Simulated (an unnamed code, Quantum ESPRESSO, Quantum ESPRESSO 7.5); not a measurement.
# Na(110), 5 layers, one monolayer of P on longbridge sites: vacuum level and surface dipole

Aim: the work function of each face of Na(110), 5 layers, one monolayer of P on longbridge sites, and how it moves with functional, pseudopotentials and boundary condition.

Method: plane-wave DFT, PBE, GBRV ultrasoft pseudopotentials (geometry and cross-check by the unnamed code with PAW datasets; geometry under PBE), in Quantum ESPRESSO 7.5.

### Step 1. The starting structure

The cell holds 6 atoms: 5 Na and 1 P. Cell: a = 3.663 Å, b = 3.663 Å, c = 30.964 Å, α = 90.0°, β = 90.0°, γ = 70.5°. It derives from Na. Vacuum lies along c.

Coordinates:

```cif
data_structure
_symmetry_space_group_name_H-M 'P 1'
_symmetry_Int_Tables_number 1
_cell_length_a 3.6633
_cell_length_b 3.6633
_cell_length_c 30.9642
_cell_angle_alpha 90.000
_cell_angle_beta 90.000
_cell_angle_gamma 70.529
_cell_volume 391.77
loop_
_atom_site_label
_atom_site_type_symbol
_atom_site_fract_x
_atom_site_fract_y
_atom_site_fract_z
_atom_site_occupancy
Na1 Na 0.00000 0.00000 0.26805 1
Na2 Na 0.50000 0.50000 0.36465 1
Na3 Na 0.00000 0.00000 0.46125 1
Na4 Na 0.50000 0.50000 0.55784 1
Na5 Na 0.00000 0.00000 0.65444 1
P6 P 0.50000 0.50000 0.71019 1
```

### Step 2. Geometry from the unnamed code

A relaxation in the unnamed code fixes the structure of this slab for the runs on it.

The input, input.yaml:

```yaml
crystal:
  lattice:
    - [2.9910616844, -2.115, 0.0]
    - [2.9910616844, 2.115, 0.0]
    - [0.0, 0.0, 30.9642467377]
  atoms:
    - { symbol: Na, position: [0.0, 0.0, 0.2680510871] }
    - { symbol: Na, position: [0.5, 0.5, 0.3646483565] }
    - { symbol: Na, position: [0.0, 0.0, 0.461245626] }
    - { symbol: Na, position: [0.5, 0.5, 0.5578428954] }
    - { symbol: Na, position: [0.0, 0.0, 0.6544401648] }
    - { symbol: P, position: [0.5, 0.5, 0.7101874765] }
kpoints:
  mp_grid: { grid: [8, 8, 1] }
hamiltonian:
  xc: pbe
scf:
  occupations: { method: fermi_dirac, width: 0.1 }
  convergence: { dr2_threshold: 1.0e-08 }
efield:
  axis: 3
  dipole_correction: true
  ramp_position: 0.97
  ramp_width: 0.04
relax:
  f_tol: 0.01
  constraints: [{ sites: [0, 1, 2] }]
output:
  write_potential: true
  write_density: true
  volumetric_format: npy
```

Started as:

```console
dft run input.yaml --threads 4 --pin off --max-ram 8192MiB --backend cpu --events-out ev --progress --plain --runs-dir out
```

Numbers of over 12 decimals in the logs are rounded to 6 here.

What it wrote:

```text
Engine: dft, aarch64-unknown-linux-gnu
Pseudopotentials: kind: paw
Pseudopotential: Na, paw, valence charge 9, recommended cutoff 420 eV (normal), Na.paw
Pseudopotential: P, paw, valence charge 5, recommended cutoff 420 eV (normal), P.paw
Functional definition: PBE
  parameter kappa = 0.804
  parameter beta = 0.066725
  exchange = pbe_x(kappa = kappa, mu = beta*pi^2/3)
  correlation = pbe_c(beta = beta)
Crystal: 6 atoms, lattice volume = 391.766 Å³
Basis set: ecut = 420 eV, 7605 PW (Γ), exchange–correlation on 50×50×432 points (8 copies of the dense FFT grid, shifted against one another)
Bands: 31, of which v1, the nominal top of the filled ones, is band 25 counted from 1 (24 counted from 0)
Symmetry: 4 space group operations
Space group: Cmm2 (ITA 35), of the structure as read, at distance tolerance 7.3e-5 Å
k-points: 21 of 64
Non-local potential: Na, projectors of the file, l = 0: 3, l = 1: 2, l = 2: 1
Non-local potential: P, projectors of the file, l = 0: 2, l = 1: 2, l = 2: 2
PAW form: soft (Blöchl's): semilocal exchange-correlation on the pseudo side does not see the compensation charge
PAW one-centre angular grid: Na, 110 points (default); XC on 64 Gauss nodes
PAW one-centre angular grid: P, 110 points (default); XC on 64 Gauss nodes
Initial density: superposition of atomic densities (neutral atoms: chi_scale 0, normalization atom), corrected by the library's trained network
Initial wavefunctions: pseudopotential atomic-orbital guess
Functional: x = pbe(κ = 0.804, μ = 0.219515), c = pbe(β = 0.066725)
SCF iter   1: F=—  HF=-8186.111058 eV  |F-HF|=—  |Δ(HF+E_count)|=         —  Δρ=8.29e-3  dr2=1.78e1  ethr=1.77e-3  p=-0.139 e·Å  D=-6.41e-2 V/Å  ΔV_dip=1.99 eV  dr2_dipole=1.52e1  V_vac-E_F(+/−)=5.55/3.57 eV  ⟨swp⟩=10.6  Hψ=3364  notcnv=0
efield: sawtooth ramp at fractional position 0.9700 (set: `efield.ramp_position`, or a place that a band, a saddle search or an elastic batch's reference lends), width 0.0400; the density the first Hamiltonian is built on has a dipole p = -0.139 e·Å; the dipole correction subtracts the counter field D = -6.41e-2 V/Å, which shifts the + side's vacuum level by +1.99 eV against the − side's; the planar-averaged density in the ramp window peaks in size at 1.5e-5 e/Å³
preconditioner: auto → LDOS  [metal: Δε(μ)=0.045 eV  Ē_g=3.056 eV  σ=0.100 eV  W_gap=0.11  n_scr=46 (ndim 8)  ℏωp=5.3 eV  f_vac=0.434  D(μ)=3.00/eV (n_scr^D=10)  β→1.0]
SCF iter   2: F=—  HF=-8185.795485 eV  |F-HF|=—  |Δ(HF+E_count)|=   3.16e-1  Δρ=6.33e-3  dr2=3.32e0  ethr=1.77e-3  p=-0.264 e·Å  D=-1.22e-1 V/Å  ΔV_dip=3.77 eV  dr2_dipole=2.68e0  V_vac-E_F(+/−)=6.38/2.61 eV  ⟨swp⟩=2.0  Hψ=850  notcnv=0
SCF iter   3: F=—  HF=-8185.737210 eV  |F-HF|=—  |Δ(HF+E_count)|=   5.83e-2  Δρ=1.41e-3  dr2=1.25e-1  ethr=1.77e-3  p=-0.233 e·Å  D=-1.08e-1 V/Å  ΔV_dip=3.33 eV  dr2_dipole=7.77e-2  V_vac-E_F(+/−)=6.17/2.83 eV  ⟨swp⟩=1.3  Hψ=658  notcnv=0
SCF iter   4: F=—  HF=-8185.734617 eV  |F-HF|=—  |Δ(HF+E_count)|=   2.59e-3  Δρ=2.55e-4  dr2=1.68e-3  ethr=2.51e-4  p=-0.228 e·Å  D=-1.05e-1 V/Å  ΔV_dip=3.26 eV  dr2_dipole=4.51e-4  V_vac-E_F(+/−)=6.13/2.87 eV  ⟨swp⟩=1.1  Hψ=661  notcnv=0
SCF iter   5: F=—  HF=-8185.734574 eV  |F-HF|=—  |Δ(HF+E_count)|=   4.32e-5  Δρ=8.87e-5  dr2=2.83e-4  ethr=3.37e-6  p=-0.228 e·Å  D=-1.05e-1 V/Å  ΔV_dip=3.26 eV  dr2_dipole=1.71e-4  V_vac-E_F(+/−)=6.13/2.87 eV  ⟨swp⟩=2.0  Hψ=742  notcnv=0
SCF iter   6: F=—  HF=-8185.734585 eV  |F-HF|=—  |Δ(HF+E_count)|=   1.14e-5  Δρ=2.24e-5  dr2=5.61e-5  ethr=5.66e-7  p=-0.228 e·Å  D=-1.05e-1 V/Å  ΔV_dip=3.26 eV  dr2_dipole=4.70e-5  V_vac-E_F(+/−)=6.13/2.87 eV  ⟨swp⟩=1.8  Hψ=690  notcnv=0
SCF iter   7: F=—  HF=-8185.734574 eV  |F-HF|=—  |Δ(HF+E_count)|=   1.18e-5  Δρ=6.78e-6  dr2=2.98e-6  ethr=1.12e-7  p=-0.228 e·Å  D=-1.05e-1 V/Å  ΔV_dip=3.26 eV  dr2_dipole=2.65e-6  V_vac-E_F(+/−)=6.13/2.87 eV  ⟨swp⟩=1.5  Hψ=681  notcnv=0
SCF iter   8: F=—  HF=-8185.734641 eV  |F-HF|=—  |Δ(HF+E_count)|=   6.79e-5  Δρ=2.46e-6  dr2=2.32e-7  ethr=5.95e-9  p=-0.228 e·Å  D=-1.05e-1 V/Å  ΔV_dip=3.26 eV  dr2_dipole=1.56e-7  V_vac-E_F(+/−)=6.13/2.87 eV  ⟨swp⟩=2.0  Hψ=745  notcnv=0
SCF iter   9: F=-8185.734641 eV  HF=-8185.734641 eV  |F-HF|=1.98e-9  |Δ(HF+E_count)|=   2.92e-8  Δρ=7.44e-7  dr2=3.39e-9  ethr=2.00e-11  p=-0.228 e·Å  D=-1.05e-1 V/Å  ΔV_dip=3.26 eV  dr2_dipole=4.82e-10  V_vac-E_F(+/−)=6.13/2.87 eV  ⟨swp⟩=9.3  Hψ=4714  notcnv=0
SCF 1 converged in 9 iterations: F = -8185.734641 eV  dr2 = 3.39e-9
  greatest PAW one-centre occupation: 0.999 electrons in one spin orbital (limit 2), on the Na atom at site 0 (counted from 0), in its partial waves of l = 0
relax step   1: F+E_penalty+E_count = -8185.73464149 eV  Δ(F+E_penalty+E_count) = +0.000e0 eV  max|allowed force component| = 8.101e-2 eV/Å  Δτ_max = 0.0000 Å  (9 SCF iters, accepted)
Initial density: handed on by an earlier stage of this run
Initial wavefunctions: those handed on with the density
iter 1 solved again at ethr=1.46e-5 eV; its pass at ethr=3.10e-3 eV (dr2=7.29e-3 eV) is discarded
SCF iter   1: F=—  HF=-8185.736592 eV  |F-HF|=—  |Δ(HF+E_count)|=         —  Δρ=4.14e-4  dr2=7.56e-3  ethr=1.46e-5  p=-0.228 e·Å  D=-1.05e-1 V/Å  ΔV_dip=3.26 eV  dr2_dipole=4.83e-3  V_vac-E_F(+/−)=6.14/2.88 eV  ⟨swp⟩=2.0  Hψ=1947  notcnv=0
efield: sawtooth ramp at fractional position 0.9700 (set: `efield.ramp_position`, or a place that a band, a saddle search or an elastic batch's reference lends), width 0.0400; the density the first Hamiltonian is built on has a dipole p = -0.228 e·Å; the dipole correction subtracts the counter field D = -1.05e-1 V/Å, which shifts the + side's vacuum level by +3.26 eV against the − side's; the planar-averaged density in the ramp window peaks in size at 1.5e-5 e/Å³
preconditioner: auto → LDOS  [metal: Δε(μ)=0.037 eV  Ē_g=2.774 eV  σ=0.100 eV  W_gap=0.09  n_scr=46 (ndim 8)  ℏωp=5.3 eV  f_vac=0.436  D(μ)=4.30/eV (n_scr^D=12)  β→1.0]
SCF iter   2: F=—  HF=-8185.736335 eV  |F-HF|=—  |Δ(HF+E_count)|=   2.57e-4  Δρ=1.30e-4  dr2=2.21e-4  ethr=1.46e-5  p=-0.229 e·Å  D=-1.06e-1 V/Å  ΔV_dip=3.27 eV  dr2_dipole=1.91e-5  V_vac-E_F(+/−)=6.14/2.87 eV  ⟨swp⟩=1.0  Hψ=651  notcnv=0
SCF iter   3: F=—  HF=-8185.736304 eV  |F-HF|=—  |Δ(HF+E_count)|=   3.14e-5  Δρ=8.49e-5  dr2=3.39e-5  ethr=4.42e-7  p=-0.228 e·Å  D=-1.05e-1 V/Å  ΔV_dip=3.26 eV  dr2_dipole=7.67e-7  V_vac-E_F(+/−)=6.13/2.87 eV  ⟨swp⟩=3.0  Hψ=835  notcnv=0
[...]
SCF iter   3: F=—  HF=-8185.737760 eV  |F-HF|=—  |Δ(HF+E_count)|=   3.74e-4  Δρ=3.19e-4  dr2=6.35e-4  ethr=7.42e-6  p=-0.228 e·Å  D=-1.05e-1 V/Å  ΔV_dip=3.26 eV  dr2_dipole=9.95e-5  V_vac-E_F(+/−)=6.13/2.87 eV  ⟨swp⟩=2.0  Hψ=787  notcnv=0
SCF iter   4: F=—  HF=-8185.737761 eV  |F-HF|=—  |Δ(HF+E_count)|=   1.37e-6  Δρ=7.03e-5  dr2=4.01e-5  ethr=1.27e-6  p=-0.228 e·Å  D=-1.06e-1 V/Å  ΔV_dip=3.27 eV  dr2_dipole=8.87e-6  V_vac-E_F(+/−)=6.13/2.87 eV  ⟨swp⟩=2.3  Hψ=777  notcnv=0
SCF iter   5: F=—  HF=-8185.737758 eV  |F-HF|=—  |Δ(HF+E_count)|=   3.07e-6  Δρ=2.11e-5  dr2=2.87e-6  ethr=8.03e-8  p=-0.228 e·Å  D=-1.05e-1 V/Å  ΔV_dip=3.26 eV  dr2_dipole=1.92e-8  V_vac-E_F(+/−)=6.13/2.87 eV  ⟨swp⟩=2.8  Hψ=806  notcnv=0
SCF iter   6: F=—  HF=-8185.737831 eV  |F-HF|=—  |Δ(HF+E_count)|=   7.33e-5  Δρ=7.41e-6  dr2=2.17e-7  ethr=5.73e-9  p=-0.228 e·Å  D=-1.05e-1 V/Å  ΔV_dip=3.26 eV  dr2_dipole=3.93e-9  V_vac-E_F(+/−)=6.13/2.87 eV  ⟨swp⟩=2.2  Hψ=1110  notcnv=0
SCF iter   7: F=—  HF=-8185.737831 eV  |F-HF|=—  |Δ(HF+E_count)|=   5.45e-9  Δρ=1.58e-6  dr2=2.01e-8  ethr=4.34e-10  p=-0.228 e·Å  D=-1.05e-1 V/Å  ΔV_dip=3.26 eV  dr2_dipole=1.26e-9  V_vac-E_F(+/−)=6.13/2.87 eV  ⟨swp⟩=2.0  Hψ=1121  notcnv=0
SCF iter   8: F=-8185.737831 eV  HF=-8185.737831 eV  |F-HF|=6.97e-10  |Δ(HF+E_count)|=   9.88e-9  Δρ=3.01e-7  dr2=7.70e-10  ethr=2.00e-11  p=-0.228 e·Å  D=-1.05e-1 V/Å  ΔV_dip=3.26 eV  dr2_dipole=3.78e-12  V_vac-E_F(+/−)=6.13/2.87 eV  ⟨swp⟩=9.0  Hψ=3695  notcnv=0
SCF 3 converged in 8 iterations: F = -8185.737831 eV  dr2 = 7.70e-10
  greatest PAW one-centre occupation: 0.999 electrons in one spin orbital (limit 2), on the Na atom at site 4 (counted from 0), in its partial waves of l = 0
relax step   3: F+E_penalty+E_count = -8185.73783133 eV  Δ(F+E_penalty+E_count) = -1.460e-3 eV  max|allowed force component| = 2.052e-2 eV/Å  Δτ_max = 0.0977 Å  (8 SCF iters, accepted)
[...]
relax step   4: F+E_penalty+E_count = -8185.73831466 eV  Δ(F+E_penalty+E_count) = -4.833e-4 eV  max|allowed force component| = 1.681e-2 eV/Å  Δτ_max = 0.0644 Å  (7 SCF iters, accepted)
SCF iter   1: F=—  HF=-8185.739170 eV  |F-HF|=—  |Δ(HF+E_count)|=         —  Δρ=6.58e-4  dr2=6.29e-3  ethr=9.08e-5  p=-0.228 e·Å  D=-1.05e-1 V/Å  ΔV_dip=3.26 eV  dr2_dipole=5.10e-4  V_vac-E_F(+/−)=6.13/2.87 eV  ⟨swp⟩=3.8  Hψ=1372  notcnv=0
efield: sawtooth ramp at fractional position 0.9700 (set: `efield.ramp_position`, or a place that a band, a saddle search or an elastic batch's reference lends), width 0.0400; the density the first Hamiltonian is built on has a dipole p = -0.228 e·Å; the dipole correction subtracts the counter field D = -1.05e-1 V/Å, which shifts the + side's vacuum level by +3.26 eV against the − side's; the planar-averaged density in the ramp window peaks in size at 7.3e-6 e/Å³
preconditioner: auto → LDOS  [metal: Δε(μ)=0.070 eV  Ē_g=2.791 eV  σ=0.100 eV  W_gap=0.17  n_scr=46 (ndim 8)  ℏωp=5.3 eV  f_vac=0.443  D(μ)=4.29/eV (n_scr^D=12)  β→1.0]
SCF iter   2: F=—  HF=-8185.738487 eV  |F-HF|=—  |Δ(HF+E_count)|=   6.83e-4  Δρ=2.67e-4  dr2=7.73e-4  ethr=1.26e-5  p=-0.228 e·Å  D=-1.05e-1 V/Å  ΔV_dip=3.27 eV  dr2_dipole=1.04e-6  V_vac-E_F(+/−)=6.13/2.87 eV  ⟨swp⟩=2.0  Hψ=905  notcnv=0
SCF iter   3: F=—  HF=-8185.738428 eV  |F-HF|=—  |Δ(HF+E_count)|=   5.95e-5  Δρ=1.76e-4  dr2=2.00e-4  ethr=1.55e-6  p=-0.228 e·Å  D=-1.05e-1 V/Å  ΔV_dip=3.26 eV  dr2_dipole=2.94e-5  V_vac-E_F(+/−)=6.12/2.87 eV  ⟨swp⟩=2.1  Hψ=789  notcnv=0
SCF iter   4: F=—  HF=-8185.738426 eV  |F-HF|=—  |Δ(HF+E_count)|=   1.57e-6  Δρ=3.45e-5  dr2=7.38e-6  ethr=4.00e-7  p=-0.228 e·Å  D=-1.05e-1 V/Å  ΔV_dip=3.26 eV  dr2_dipole=3.45e-7  V_vac-E_F(+/−)=6.12/2.87 eV  ⟨swp⟩=2.2  Hψ=771  notcnv=0
SCF iter   5: F=—  HF=-8185.738475 eV  |F-HF|=—  |Δ(HF+E_count)|=   4.86e-5  Δρ=7.58e-6  dr2=2.70e-7  ethr=1.48e-8  p=-0.228 e·Å  D=-1.05e-1 V/Å  ΔV_dip=3.26 eV  dr2_dipole=8.67e-8  V_vac-E_F(+/−)=6.12/2.87 eV  ⟨swp⟩=3.0  Hψ=853  notcnv=0
SCF iter   6: F=—  HF=-8185.738475 eV  |F-HF|=—  |Δ(HF+E_count)|=   8.13e-9  Δρ=2.72e-6  dr2=2.33e-8  ethr=5.39e-10  p=-0.228 e·Å  D=-1.05e-1 V/Å  ΔV_dip=3.26 eV  dr2_dipole=2.26e-9  V_vac-E_F(+/−)=6.12/2.87 eV  ⟨swp⟩=2.2  Hψ=1124  notcnv=0
SCF iter   7: F=-8185.738475 eV  HF=-8185.738475 eV  |F-HF|=2.36e-9  |Δ(HF+E_count)|=   1.91e-8  Δρ=9.65e-7  dr2=3.62e-9  ethr=2.00e-11  p=-0.228 e·Å  D=-1.05e-1 V/Å  ΔV_dip=3.26 eV  dr2_dipole=4.63e-11  V_vac-E_F(+/−)=6.12/2.87 eV  ⟨swp⟩=8.7  Hψ=3751  notcnv=0
SCF 5 converged in 7 iterations: F = -8185.738475 eV  dr2 = 3.62e-9
relax step   5: F+E_penalty+E_count = -8185.73847479 eV  Δ(F+E_penalty+E_count) = -1.601e-4 eV  max|allowed force component| = 1.223e-3 eV/Å  Δτ_max = 0.0487 Å  (7 SCF iters, accepted)
NSCF: frozen V_eff on 21 k-points
the band table was solved once a step of the walk had ended and its energy, with any forces and stress, was formed, with the checks that follow a solve (3231 applications of the Hamiltonian). They found nothing against the state; the energy, forces and stress were not computed again (output.eigenvalues in the input reference)
SCF converged after 7 iterations
Free energy (F): -8185.738475 eV
Harris-Foulkes:  -8185.738475 eV  (|F-HF|=2.36e-9)
Internal energy: -8185.597739 eV  (E = F + TS)
E sigma→0 (E₀):  -8185.668107 eV
Entropy (-TS):   -0.140736 eV (-23.456 meV/atom)
Fermi energy:    -1.136450 eV
Dipole field:    D = -0.105239 V/Å  (p = -0.227846 e·Å, saw-weighted, corrected)
Work function:   Φ+ = 6.1242 eV   Φ− = 2.8655 eV
Levels:          The Fermi level and band energies are counted from a zero that moves with the ramp; work functions are not
--- Per-component energies (eV) ---
  E_band       = -1352.256437
  E_kinetic    = 665.434022
  E_local      = -29363.948057  (includes V_loc(G=0)·N_el)
  E_nonlocal   = 609.457738
  E_hartree    = 13623.537932
  E_xc         = -249.711219
  E_vxc        = -302.407674  (∫ρ·V_xc dr)
  E_paw        = -1884.985943  (= ΣΔE_a)
  E_vpaw       = -206.889878  (= ΣTr[D̂ρ^β])
  E_aug_tail   = -0.000157  (compensation charges beyond the density's cutoff)
  E_efield     = 0.011989  (sawtooth field / dipole correction)
  E_vefield    = -0.978887  (∫n·V_field dr)
  E_ewald      = 8414.605956
  E_smearing   = -0.140736  (= −TS)
  E_closure    = -0.000000  (closes the sum)
  Σ components = -8185.738475   (vs F -8185.738475, Δ=0.00e0)
--- Forces (eV/Å), atoms counted from 1 ---
  atom   1  Na     0.00000000     0.00000000     0.02822517
  atom   2  Na     0.00000000     0.00000000    -0.00893123
  atom   3  Na     0.00000000     0.00000000    -0.01916609
  atom   4  Na     0.00000000     0.00000000    -0.00011883
  atom   5  Na     0.00000000     0.00000000    -0.00122342
  atom   6  P      0.00000000     0.00000000     0.00121779
  max |Σ_I F_I| component: 3.41e-6 eV/Å
--- Band table (eV; the first three rows and the last of 21) ---
  k-point 0: bands = [... 21 lower, -4.2463, -3.7871, -3.0866, -2.3666, -1.4046, -0.3646, -0.0393, 0.7054, ... 2 higher]
  k-point 1: bands = [... 21 lower, -4.0445, -3.5899, -2.9061, -2.2026, -1.2351, -0.5518, -0.1774, 0.4589, ... 2 higher]
  k-point 2: bands = [... 21 lower, -3.4452, -3.0115, -2.4063, -1.7479, -1.6920, -0.7170, 0.2806, 0.3276, ... 2 higher]
  k-point 20: bands = [... 21 lower, -2.9645, -1.4161, -1.0368, -0.2737, 0.1708, 0.2073, 0.7198, 0.9527, ... 2 higher]
--- Relaxed structure (5 steps of the walk, 5 accepted, 0 SCFs on fresh bases) ---
  F+E_penalty+E_count = -8185.73847479 eV   max|allowed force component| = 1.223e-3 eV/Å
  atoms:
    - { symbol: Na, position: [0.0, 0.0, 0.2680510871] }
    - { symbol: Na, position: [0.500000, 0.500000, 0.3646483565] }
    - { symbol: Na, position: [0.0, 0.0, 0.461245626] }
    - { symbol: Na, position: [0.500000, 0.500000, 0.555541] }
    - { symbol: Na, position: [0.0, 0.0, 0.648453] }
    - { symbol: P, position: [0.500000, 0.500000, 0.702159] }
```

The job ended after 18 s (4 threads of Arm Neoverse V2, shared host; peak memory 0.69 GiB).

Relaxation path:

```tsv
step	energy less that of the first step (eV)	largest force component (eV/Å)
1	0.0000	0.0810
2	-0.0017	0.0430
3	-0.0032	0.0205
4	-0.0037	0.0168
5	-0.0038	0.0012
```

The atoms that moved most (Å):

```tsv
atom	dx	dy	dz	length
P6	0.000	0.000	-0.249	0.249
Na5	0.000	0.000	-0.185	0.185
Na4	0.000	0.000	-0.071	0.071
```

The relaxed structure:

```xyz
6
Lattice="2.9911 -2.1150 0.0000 2.9911 2.1150 0.0000 0.0000 0.0000 30.9642" Properties=species:S:1:pos:R:3
Na    0.0000    0.0000    8.3000
Na    2.9911    0.0000   11.2911
Na    0.0000    0.0000   14.2821
Na    2.9911    0.0000   17.2019
Na    0.0000    0.0000   20.0789
P     2.9911    0.0000   21.7418
```

 Held were the atoms numbered 1, 2 and 3; the forces quoted are those on the free ones.

This step gave:

| Quantity | Value |
| --- | --- |
| free energy | -8185.7385 eV |
| energy at zero smearing | -8185.6681 eV |
| smearing term TS | 0.1407 eV |
| Fermi energy | -1.136 eV |
| symmetry operations | 4 |
| work function of the upper face | 6.124 eV |
| work function of the lower face | 2.866 eV |
| dipole along the normal | -0.2278 e·Å |

[end of part 1 of 6]

[Logs are printed without paths, hosts, clocks, repeated set-up lines and the standing remarks that a program may print on its own settings, such as how far it seeks lower states.]

[Hosts, paths, dates, database ids (printed as entryN), source tags and the programs' standing remarks are cut or masked in the printed files.]

[Maps of the electrostatic potential energy from the unnamed code leave out the sawtooth potential of an applied field or a dipole correction, so their vacuum need not be flat; planar profiles and work functions include it.]
